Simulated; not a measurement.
# W(100) + 4 layers Mo(100) / 5.0 Å vacuum / W(100) under bias

Wanted: I(V), the biased transmission and the potential profile of W(100) + 4 layers Mo(100) / 5.0 Å vacuum / W(100).

Program: an electronic-structure code. Level of theory: plane-wave DFT, PBE, PAW files; density and current solved under bias between two reservoirs (Landauer), atoms on ideal sites. Results are calculated unless marked as measured.

### 1. Set-up

The cell holds 34 atoms: 30 W and 4 Mo. Its edges and angles: a = 3.165 Å, b = 3.165 Å, c = 69.544 Å, α = 90.0°, β = 90.0°, γ = 90.0°. It derives from W and Mo. Regions: left lead, 19 atoms (15 W and 4 Mo); right lead, 15 atoms (15 W). Vacuum lies along c.

### 2. Current against voltage

The density is solved on a 6×6 mesh with one point along the slab's normal, since vacuum closes the cell; the transmission takes a finer 14×14 mesh, because tunnelling weighs small parts of the zone. The current is taken at 300 K, and the energy step of 0.036 eV resolves that Fermi function; the density is filled with the wider smearing of 0.1 eV, which the coarser mesh needs. The outer part of each lead acts as a reservoir. Both signs of the bias are run because the two electrodes differ.

File input.yaml:

```yaml
crystal:
  lattice:
    - [3.1648, 0.0, 0.0]
    - [0.0, 3.1648, 0.0]
    - [0.0, 0.0, 69.5438746118]
  atoms:
    - { symbol: W, position: [0.0, 0.0, 0.1006558815] }
    - { symbol: W, position: [0.5, 0.5, 0.1234098624] }
    - { symbol: W, position: [0.0, 0.0, 0.1461638434] }
    - { symbol: W, position: [0.5, 0.5, 0.1689178244] }
    - { symbol: W, position: [0.0, 0.0, 0.1916718054] }
    - { symbol: W, position: [0.5, 0.5, 0.2144257864] }
    - { symbol: W, position: [0.0, 0.0, 0.2371797673] }
    - { symbol: W, position: [0.5, 0.5, 0.2599337483] }
    - { symbol: W, position: [0.0, 0.0, 0.2826877293] }
    - { symbol: W, position: [0.5, 0.5, 0.3054417103] }
    - { symbol: W, position: [0.0, 0.0, 0.3281956912] }
    - { symbol: W, position: [0.5, 0.5, 0.3509496722] }
    - { symbol: W, position: [0.0, 0.0, 0.3737036532] }
    - { symbol: W, position: [0.5, 0.5, 0.3964576342] }
    - { symbol: W, position: [0.0, 0.0, 0.4192116152] }
    - { symbol: Mo, position: [0.5, 0.5, 0.4417747086] }
    - { symbol: Mo, position: [0.0, 0.0, 0.4641469146] }
    - { symbol: Mo, position: [0.5, 0.5, 0.4865191206] }
    - { symbol: Mo, position: [0.0, 0.0, 0.5088913267] }
    - { symbol: W, position: [0.0, 0.0, 0.5807883848] }
    - { symbol: W, position: [0.5, 0.5, 0.6035423658] }
    - { symbol: W, position: [0.0, 0.0, 0.6262963468] }
    - { symbol: W, position: [0.5, 0.5, 0.6490503278] }
    - { symbol: W, position: [0.0, 0.0, 0.6718043088] }
    - { symbol: W, position: [0.5, 0.5, 0.6945582897] }
    - { symbol: W, position: [0.0, 0.0, 0.7173122707] }
    - { symbol: W, position: [0.5, 0.5, 0.7400662517] }
    - { symbol: W, position: [0.0, 0.0, 0.7628202327] }
    - { symbol: W, position: [0.5, 0.5, 0.7855742136] }
    - { symbol: W, position: [0.0, 0.0, 0.8083281946] }
    - { symbol: W, position: [0.5, 0.5, 0.8310821756] }
    - { symbol: W, position: [0.0, 0.0, 0.8538361566] }
    - { symbol: W, position: [0.5, 0.5, 0.8765901376] }
    - { symbol: W, position: [0.0, 0.0, 0.8993441185] }
kpoints:
  mp_grid: { grid: [6, 6, 1] }
hamiltonian:
  xc: pbe
scf:
  occupations: { method: fermi_dirac, width: 0.1 }
  max_iter: 80
output:
  current_voltage:
    leads: [[6, 8], [25, 27]]
    bias: [0.5, -0.5, 1.0, -1.0]
    kmesh: [14, 14]
    de: 0.036
    electrode_ends: [18, 19]
  write_potential: true
  write_density: true
  volumetric_format: npy
  elf: true
```

Started as:

```
dft run input.yaml --threads 4 --pin off --max-ram 15360MiB --backend cpu --events-out ev --progress --plain --runs-dir out
```

Numbers of over 12 decimals in the logs are rounded to 6 here.

Log:

```text
Engine: dft, aarch64-unknown-linux-gnu
Pseudopotentials: kind: paw
Pseudopotential: W, paw, valence charge 14, recommended cutoff 420 eV (normal), W.paw
Pseudopotential: Mo, paw, valence charge 14, recommended cutoff 420 eV (normal), Mo.paw
Functional definition: PBE
  parameter kappa = 0.804
  parameter beta = 0.066725
  exchange = pbe_x(kappa = kappa, mu = beta*pi^2/3)
  correlation = pbe_c(beta = beta)
Crystal: 34 atoms, lattice volume = 696.549 Å³
Basis set: ecut = 420 eV, 13721 PW (Γ)
Bands: 286, of which v1, the nominal top of the filled ones, is band 238 counted from 1 (237 counted from 0)
Symmetry: 8 space group operations
Space group: P4mm (ITA 99), of the structure as read, at distance tolerance 8.9e-5 Å
k-points: 10 of 36
Non-local potential: W, projectors of the file, l = 0: 3, l = 1: 2, l = 2: 2, l = 3: 1
Non-local potential: Mo, projectors of the file, l = 0: 3, l = 1: 2, l = 2: 2, l = 3: 1
PAW form: soft (Blöchl's): semilocal exchange-correlation on the pseudo side does not see the compensation charge
PAW one-centre angular grid: W, 590 points (default); XC on 64 Gauss nodes
PAW one-centre angular grid: Mo, 590 points (default); XC on 64 Gauss nodes
Initial density: superposition of atomic densities (neutral atoms: chi_scale 0, normalization atom), corrected by the library's trained network
Initial wavefunctions: pseudopotential atomic-orbital guess
Functional: x = pbe(κ = 0.804, μ = 0.219515), c = pbe(β = 0.066725)
SCF iter   1: F=—  HF=-331359.478945 eV  |F-HF|=—  |Δ(HF+E_count)|=         —  Δρ=9.19e-3  dr2=5.57e1  ethr=1.77e-3  ⟨swp⟩=7.5  Hψ=12226  notcnv=0
preconditioner: auto → LDOS  [metal: Δε(μ)=0.008 eV  Ē_g=4.781 eV  σ=0.100 eV  W_gap=0.02  n_scr=196 (ndim 8)  ℏωp=20.1 eV  f_vac=0.185  D(μ)=19.71/eV (n_scr^D=150)  β→1.0]
SCF iter   2: F=—  HF=-331359.188902 eV  |F-HF|=—  |Δ(HF+E_count)|=   2.90e-1  Δρ=3.78e-3  dr2=1.32e0  ethr=1.77e-3  ⟨swp⟩=1.8  Hψ=3441  notcnv=0  defer=8
SCF iter   3: F=—  HF=-331359.169197 eV  |F-HF|=—  |Δ(HF+E_count)|=   1.97e-2  Δρ=2.50e-3  dr2=1.43e-1  ethr=2.77e-4  ⟨swp⟩=2.0  Hψ=3945  notcnv=0  defer=12
SCF iter   4: F=—  HF=-331359.157232 eV  |F-HF|=—  |Δ(HF+E_count)|=   1.20e-2  Δρ=4.98e-4  dr2=9.80e-3  ethr=3.01e-5  ⟨swp⟩=2.6  Hψ=3950  notcnv=0  defer=12
SCF iter   5: F=—  HF=-331359.157217 eV  |F-HF|=—  |Δ(HF+E_count)|=   1.53e-5  Δρ=1.77e-4  dr2=4.80e-4  ethr=2.06e-6  ⟨swp⟩=2.7  Hψ=4099  notcnv=0  defer=12
SCF iter   6: F=—  HF=-331359.157338 eV  |F-HF|=—  |Δ(HF+E_count)|=   1.21e-4  Δρ=6.14e-5  dr2=1.02e-4  ethr=1.01e-7  ⟨swp⟩=2.2  Hψ=3939  notcnv=0  defer=12
SCF iter   7: F=—  HF=-331359.157355 eV  |F-HF|=—  |Δ(HF+E_count)|=   1.68e-5  Δρ=2.26e-5  dr2=1.32e-5  ethr=2.14e-8  ⟨swp⟩=2.1  Hψ=3854  notcnv=0  defer=12
SCF iter   8: F=—  HF=-331359.157970 eV  |F-HF|=—  |Δ(HF+E_count)|=   6.15e-4  Δρ=9.59e-6  dr2=2.36e-6  ethr=2.78e-9  ⟨swp⟩=2.4  Hψ=4069  notcnv=0  defer=7
SCF iter   9: F=—  HF=-331359.157970 eV  |F-HF|=—  |Δ(HF+E_count)|=   6.90e-8  Δρ=4.72e-6  dr2=3.94e-7  ethr=4.96e-10  ⟨swp⟩=3.0  Hψ=4170  notcnv=0  defer=7
SCF iter  10: F=-331359.157970 eV  HF=-331359.157970 eV  |F-HF|=3.04e-8  |Δ(HF+E_count)|=   4.20e-8  Δρ=1.98e-6  dr2=7.80e-8  ethr=2.10e-11  ⟨swp⟩=9.2  Hψ=7885  notcnv=0
SCF 1 converged in 10 iterations: F = -331359.157970 eV  dr2 = 7.80e-8
  greatest PAW one-centre occupation: 1.000 electrons in one spin orbital (limit 2), on the W atom at site 0 (counted from 0), in its partial waves of l = 0
bias +0 V, iteration  1: dr2 2.65e-2 eV, mean Fermi level 16.4304 eV
bias +0 V, iteration  2: dr2 1.81e-3 eV, mean Fermi level 16.4318 eV
bias +0 V, iteration  3: dr2 3.24e-4 eV, mean Fermi level 16.4319 eV
bias +0 V, iteration  4: dr2 2.30e-5 eV, mean Fermi level 16.4322 eV
bias +0 V, iteration  5: dr2 1.91e-6 eV, mean Fermi level 16.4324 eV
bias +0 V, iteration  6: dr2 3.94e-7 eV, mean Fermi level 16.4325 eV
bias +0 V, iteration  7: dr2 9.23e-8 eV, mean Fermi level 16.4325 eV
bias +0.5 V, iteration  1: dr2 3.49e2 eV, mean Fermi level 16.4060 eV
bias +0.5 V, iteration  2: dr2 2.46e1 eV, mean Fermi level 16.4081 eV
bias +0.5 V, iteration  3: dr2 5.23e0 eV, mean Fermi level 16.4186 eV
bias +0.5 V, iteration  4: dr2 4.48e-1 eV, mean Fermi level 16.4170 eV
bias +0.5 V, iteration  5: dr2 3.40e-2 eV, mean Fermi level 16.4174 eV
bias +0.5 V, iteration  6: dr2 8.99e-3 eV, mean Fermi level 16.4174 eV
bias +0.5 V, iteration  7: dr2 6.63e-4 eV, mean Fermi level 16.4174 eV
bias +0.5 V, iteration  8: dr2 3.70e-5 eV, mean Fermi level 16.4174 eV
bias +0.5 V, iteration  9: dr2 1.74e-6 eV, mean Fermi level 16.4174 eV
bias +0.5 V, iteration 10: dr2 5.37e-7 eV, mean Fermi level 16.4174 eV
bias +0.5 V, iteration 11: dr2 9.44e-8 eV, mean Fermi level 16.4174 eV
bias -0.5 V, iteration  1: dr2 2.47e0 eV, mean Fermi level 16.4588 eV
bias -0.5 V, iteration  2: dr2 6.57e-1 eV, mean Fermi level 16.4579 eV
bias -0.5 V, iteration  3: dr2 4.41e-2 eV, mean Fermi level 16.4575 eV
bias -0.5 V, iteration  4: dr2 1.40e-2 eV, mean Fermi level 16.4581 eV
bias -0.5 V, iteration  5: dr2 2.83e-3 eV, mean Fermi level 16.4581 eV
bias -0.5 V, iteration  6: dr2 2.97e-4 eV, mean Fermi level 16.4581 eV
[...]
bias -1 V, iteration  4: dr2 3.02e-2 eV, mean Fermi level 16.4851 eV
bias -1 V, iteration  5: dr2 3.03e-3 eV, mean Fermi level 16.4851 eV
bias -1 V, iteration  6: dr2 1.96e-4 eV, mean Fermi level 16.4848 eV
bias -1 V, iteration  7: dr2 2.25e-5 eV, mean Fermi level 16.4848 eV
bias -1 V, iteration  8: dr2 5.46e-6 eV, mean Fermi level 16.4848 eV
bias -1 V, iteration  9: dr2 1.32e-6 eV, mean Fermi level 16.4848 eV
bias -1 V, iteration 10: dr2 3.11e-7 eV, mean Fermi level 16.4849 eV
bias -1 V, iteration 11: dr2 3.80e-8 eV, mean Fermi level 16.4849 eV
transmission: 195 of 1944 steps passed
transmission: 390 of 1944 steps passed
[...]
transmission: 1944 of 1944 steps passed
WARN: The output density's exchange-correlation potential varies sharply where the density is thin. Do not read a vacuum level from v_tot or v_xc, or from such a field of the output density. On a cell that repeats whose density bears no net charge and no dipole along the vacuum's axis use v_es (v_loc + v_h of the components); under efield.dipole_correction with no amplitude use v_es + v_field, which holds any externa [...]
SCF converged after 10 iterations
Free energy (F): -331359.157970 eV
Harris-Foulkes:  -331359.157970 eV  (|F-HF|=3.04e-8)
Internal energy: -331358.428715 eV  (E = F + TS)
E sigma→0 (E₀):  -331358.793343 eV
Entropy (-TS):   -0.729254 eV (-21.449 meV/atom)
Fermi energy:    16.432344 eV
--- Per-component energies (eV) ---
  E_band       = -5484.888243
  E_kinetic    = 15246.852198
  E_local      = -640075.278031  (includes V_loc(G=0)·N_el)
  E_nonlocal   = 592.755913
  E_hartree    = 315570.149819
  E_xc         = -8730.697635
  E_vxc        = -8064.539585  (∫ρ·V_xc dr)
  E_paw        = -269679.877536  (= ΣΔE_a)
  E_vpaw       = -4324.894189  (= ΣTr[D̂ρ^β])
  E_aug_tail   = -0.001570  (compensation charges beyond the density's cutoff)
  E_ewald      = 255717.668125
  E_smearing   = -0.729254  (= −TS)
  E_closure    = -0.000000  (closes the sum)
  Σ components = -331359.157970   (vs F -331359.157970, Δ=0.00e0)
--- Band table (eV; the first three rows and the last of 10) ---
  k-point 0: bands = [... 234 lower, 15.9796, 16.0667, 16.0667, 16.1265, 16.1393, 16.1422, 16.1701, 16.1701, ... 44 higher]
  k-point 1: bands = [... 234 lower, 16.3764, 16.5298, 16.5351, 16.5546, 16.5557, 16.5565, 16.5596, 16.6593, ... 44 higher]
  k-point 2: bands = [... 234 lower, 16.0909, 16.1462, 16.1508, 16.2561, 16.4305, 16.4491, 16.4832, 16.5550, ... 44 higher]
  k-point 9: bands = [... 234 lower, 17.8863, 18.2314, 18.2739, 18.3346, 18.3388, 18.3973, 18.5670, 18.5670, ... 44 higher]
--- Current–voltage curve ---
  leads      : [6, 8] from 7.00 to 29.15 and [25, 27] from 40.39 to 62.54 Å, reservoirs outside 21.10 and 48.45
  electrodes : end at 35.39 and 40.39 Å
  density    : 449 bands, filled at a thermal energy of 1.000e-1 eV; current at 300 K
  bias (V)   current (A)   every other point   every other energy   edges, levels   drop (V)   electrons moved   misfit (meV)   iterations
        +0      0.0000e0            0.0000e0             0.0000e0        0.0000e0     +0.000            0.00e0           69.3   7
      +0.5     4.7633e-6           3.2557e-6            4.7719e-6       9.2574e-8     +0.461           5.50e-3           71.9   11
      -0.5    -4.7414e-6          -3.1213e-6           -4.7637e-6       4.5418e-8     -0.449          -3.83e-3           42.7   12
        +1     6.9727e-6           6.2962e-6            6.9984e-6       2.7380e-8     +0.937           1.29e-2           71.3   12
        -1    -8.4353e-6          -7.5182e-6           -8.4384e-6       1.0772e-8     -0.927          -1.25e-2           31.3   11
  At 0 V the conductance is 9.7828e-6 S, 9.7672e13 S/m².
```

Wall time 52 min (4 threads of Arm Neoverse V1, shared host); peak memory 7.5 GiB; 2.7 h of CPU time.

Numbers from this step:

```
free energy                               : -331359.1580 eV
energy at zero smearing                   : -331358.7933 eV
Fermi energy                              : 16.43 eV
conductance at 0 V                        : 9.77e13 S/m²
conductance at 0 V per cell               : 0.1263 G₀
current at 0.5 V                          : 4.76e-6 A
voltage drop at 0.5 V                     : 0.4605 V
current at -0.5 V                         : -4.74e-6 A
voltage drop at -0.5 V                    : -0.4487 V
current at 1 V                            : 6.97e-6 A
voltage drop at 1 V                       : 0.9366 V
current at -1 V                           : -8.44e-6 A
voltage drop at -1 V                      : -0.9272 V
cell area                                 : 10.02 Å²
I/V at the lowest positive bias, per cell : 0.1230 G₀
```

Cell area 10.016 Å². The current through one cell, I by bias:

| bias (V) | current through one cell, I (μA) |
| --- | --- |
| -1.000 | -8.44 |
| -0.500 | -4.74 |
| 0.000 | 0 |
| 0.500 | 4.76 |
| 1.000 | 6.97 |

Curves for up to five of the biases; the window between the two Fermi levels is ±V/2. Transmission per spin, zone mean against energy, zero at the mean Fermi level; read off at these points:

| energy (eV) | 0 V | 0.5 V | -0.5 V | 1 V | -1 V |
| --- | --- | --- | --- | --- | --- |
| -0.792 | - | - | - | 0.0456 | 0.111 |
| -0.684 | - | - | - | 0.0635 | 0.101 |
| -0.576 | - | - | - | 0.0528 | 0.0969 |
| -0.468 | - | 0.0806 | 0.120 | 0.0376 | 0.0794 |
| -0.324 | - | 0.0762 | 0.0874 | 0.0501 | 0.0767 |
| -0.216 | 0.172 | 0.130 | 0.0829 | 0.0558 | 0.0625 |
| -0.108 | 0.147 | 0.128 | 0.0992 | 0.0575 | 0.0683 |
| 0.000 | 0.124 | 0.114 | 0.122 | 0.0980 | 0.107 |
| 0.108 | 0.133 | 0.0904 | 0.155 | 0.114 | 0.146 |
| 0.216 | 0.213 | 0.122 | 0.137 | 0.113 | 0.140 |
| 0.324 | - | 0.117 | 0.137 | 0.134 | 0.148 |
| 0.468 | - | 0.197 | 0.212 | 0.151 | 0.169 |
| 0.576 | - | - | - | 0.158 | 0.192 |
| 0.684 | - | - | - | 0.172 | 0.190 |
| 0.792 | - | - | - | 0.171 | 0.237 |

The open channels of the leads at 0 V, zone mean by energy, zero at the Fermi level:

| energy (eV) | channels left | channels right |
| --- | --- | --- |
| -0.288 | 1.23 | 1.23 |
| -0.252 | 1.21 | 1.23 |
| -0.216 | 1.21 | 1.21 |
| -0.180 | 1.21 | 1.21 |
| -0.144 | 1.23 | 1.23 |
| -0.108 | 1.23 | 1.23 |
| -0.072 | 1.19 | 1.19 |
| -0.036 | 1.17 | 1.21 |
| 0.000 | 1.28 | 1.23 |
| 0.036 | 1.23 | 1.28 |
| 0.072 | 1.28 | 1.23 |
| 0.108 | 1.36 | 1.28 |
| 0.144 | 1.60 | 1.52 |
| 0.180 | 1.62 | 1.64 |
| 0.216 | 1.56 | 1.56 |
| 0.252 | 1.64 | 1.60 |
| 0.288 | 1.60 | 1.64 |

Hartree potential energy less that at 0 V, planar mean against z:

| z (Å) | 0.5 V (eV) | -0.5 V (eV) | 1 V (eV) | -1 V (eV) |
| --- | --- | --- | --- | --- |
| 0.0 | -0.0152 | 0.0254 | -0.0302 | 0.0549 |
| 2.5 | 0.112 | -0.101 | 0.225 | -0.199 |
| 5.0 | 0.225 | -0.214 | 0.451 | -0.427 |
| 7.5 | 0.235 | -0.225 | 0.470 | -0.448 |
| 10.0 | 0.234 | -0.224 | 0.469 | -0.447 |
| 12.5 | 0.231 | -0.220 | 0.465 | -0.440 |
| 15.0 | 0.229 | -0.215 | 0.461 | -0.432 |
| 17.5 | 0.225 | -0.206 | 0.455 | -0.419 |
| 20.0 | 0.223 | -0.197 | 0.451 | -0.407 |
| 22.5 | 0.221 | -0.197 | 0.449 | -0.412 |
| 25.0 | 0.217 | -0.194 | 0.443 | -0.413 |
| 27.5 | 0.210 | -0.189 | 0.432 | -0.409 |
| 30.0 | 0.188 | -0.180 | 0.394 | -0.404 |
| 32.5 | 0.175 | -0.173 | 0.356 | -0.406 |
| 35.0 | 0.167 | -0.161 | 0.323 | -0.405 |
| 37.5 | -0.0806 | -0.106 | -0.135 | -0.170 |
| 40.0 | -0.231 | 0.149 | -0.488 | 0.424 |
| 42.5 | -0.228 | 0.173 | -0.470 | 0.398 |
| 45.0 | -0.237 | 0.230 | -0.484 | 0.487 |
| 47.5 | -0.239 | 0.253 | -0.489 | 0.519 |
| 50.0 | -0.237 | 0.256 | -0.484 | 0.524 |
| 52.5 | -0.248 | 0.264 | -0.503 | 0.534 |
| 55.0 | -0.256 | 0.269 | -0.516 | 0.542 |
| 57.5 | -0.261 | 0.272 | -0.524 | 0.548 |
| 60.0 | -0.266 | 0.276 | -0.531 | 0.553 |
| 62.5 | -0.265 | 0.275 | -0.531 | 0.552 |
| 65.0 | -0.238 | 0.249 | -0.480 | 0.501 |
| 67.5 | -0.119 | 0.129 | -0.239 | 0.263 |

ELF in the ca plane at fractional y = 0.000, with atoms of W and Mo within 0.2 Å of it. It is the smooth field of the valence electrons, not physical close to the nuclei.

Values, 5 rows by 16 columns, each cell a mean:
```
0.45 0.52 0.33 0.40 0.55 0.33 0.36 0.57 0.36 0.33 0.65 0.38 0.34 0.63 0.44 0.07
0.33 0.28 0.45 0.36 0.26 0.43 0.39 0.26 0.39 0.38 0.26 0.34 0.40 0.29 0.21 0.12
0.43 0.38 0.44 0.45 0.35 0.45 0.46 0.34 0.44 0.42 0.32 0.41 0.39 0.32 0.25 0.15
0.34 0.35 0.44 0.35 0.36 0.40 0.36 0.37 0.37 0.36 0.38 0.33 0.39 0.40 0.26 0.10
0.44 0.47 0.29 0.41 0.46 0.31 0.36 0.46 0.36 0.32 0.61 0.39 0.32 0.60 0.47 0.06
```
Columns run along c (16.0 Å, from fractional 0.32 to 0.55 of the cell), rows up along a (3.2 Å). Atoms in or near the plane, at fractional coordinates: W at (0.33, 0.00), W at (0.37, 0.00), W at (0.42, 0.00), Mo at (0.46, 0.00), Mo at (0.51, 0.00).

Valence density in the ca plane at fractional y = 0.000, with atoms of W and Mo within 0.2 Å of it. It is the smooth field of the valence electrons, not physical close to the nuclei.

Ten even steps from '0' (0.0 e/Å³) to '9' (6.5 e/Å³), each cell a mean:
```
30000489610002698300000000027762000147761000
10000133200000243100000000013421000013320000
00000000000000000000000000000000000000000000
00000000000000000000000000000000000000000000
00000000000000000000000000000000000000000000
00000011100000111000000000001110000001110000
20000267410001476200000000015652000026641000
30001599720002799400000000037673000157662000
```
Columns run along c (16.0 Å, from fractional 0.43 to 0.66 of the cell), rows up along a (3.2 Å). Atoms in or near the plane, at fractional coordinates: Mo at (0.46, 0.00), Mo at (0.51, 0.00), W at (0.58, 0.00), W at (0.63, 0.00).

Electrostatic potential energy in the ca plane at fractional y = 0.000, with atoms of W and Mo within 0.2 Å of it. With pseudopotentials it is smooth inside the atoms' cores, unlike the true potential.

Ten even steps from '0' (-57 eV) to '9' (20 eV), each cell a mean:
```
48997300269986100379999999841015899731026899
79998643589998534789999999874457999864358999
99999988899999888999999999998889999988889999
99999999999999999999999999999999999999999999
99999999999999999999999999999999999999999999
89999866789998766899999999987678999986678999
68998411379997311589999999863136899852137999
47997200158985000379999999740014899730015898
```
Columns run along c (16.0 Å, from fractional 0.43 to 0.66 of the cell; values clipped at the 3rd and 97th percentile), rows up along a (3.2 Å). Atoms in or near the plane, at fractional coordinates: Mo at (0.46, 0.00), Mo at (0.51, 0.00), W at (0.58, 0.00), W at (0.63, 0.00).

The biased cycles converged, and the potential of a lead differs from one period to the next by at most 72 meV, more than the few hundredths of an eV wanted.

By hand: at 1 V the transmission averages 0.0899 per spin between −V/2 and V/2, so I ≈ G0 T V = 7.748×10⁻⁵ S × 0.0899 × 1 V = 7.0e-6 A, against 7.0e-6 A from the program's sum.

### 3. Slope of the curve

This step: plane-wave DFT, PBE, PAW files; density and current solved under bias between two reservoirs (Landauer), differences of the sweep.

The dI/dV by differences by bias:

| bias (V) | dI/dV by differences (G0 a cell) |
| --- | --- |
| -0.750 | 0.0954 |
| -0.250 | 0.122 |
| 0.250 | 0.123 |
| 0.750 | 0.0570 |

Rectification, by row:

| \|V\| (V) | I(+V) / \|I(-V)\| |
| --- | --- |
| 0.5 | 1.005 |
| 1 | 0.8266 |

### 4. Summary of results

| Property | Result |
| --- | --- |
| conductance at 0 V | 9.8e13 S/m² |
| current density at -1 V | -8.42e13 A/m² |
| current density at -0.5 V | -4.73e13 A/m² |
| current density at 0.5 V | 4.76e13 A/m² |
| current density at 1 V | 6.96e13 A/m² |
| voltage drop at 1 V | 0.937 V |

In words: The junction passes 7.0e13 A/m² at 1 V and has a conductance of 9.8e13 S/m² at 0 V. With 0.13 G0 per surface cell the junction lies between tunnelling and contact. 93.7 % of the bias falls between the cuts in the two leads at 1 V, the rest at the reservoirs. From 0.5 to 1 V in size, I/V changes by a factor of 0.73 on the positive branch (sublinear) and 0.89 on the negative one (near linear). The leads' potential fails to repeat by up to 72 meV, more than the few hundredths of an eV wanted. On every other k-point the current differs by up to 34 % (at -0.5 V), so the mesh isn't converged. Spin-orbit coupling is left out, which matters for W. Mo(100) is stretched by 0.57 % in plane to fit W(100), at its own atomic volume.

[Logs are printed without paths, hosts, clocks, repeated set-up lines and the standing remarks that a program may print on its own settings, such as how far it seeks lower states.]

[Hosts, paths, dates, database ids (printed as entryN), source tags and the programs' standing remarks are cut or masked in the printed files.]
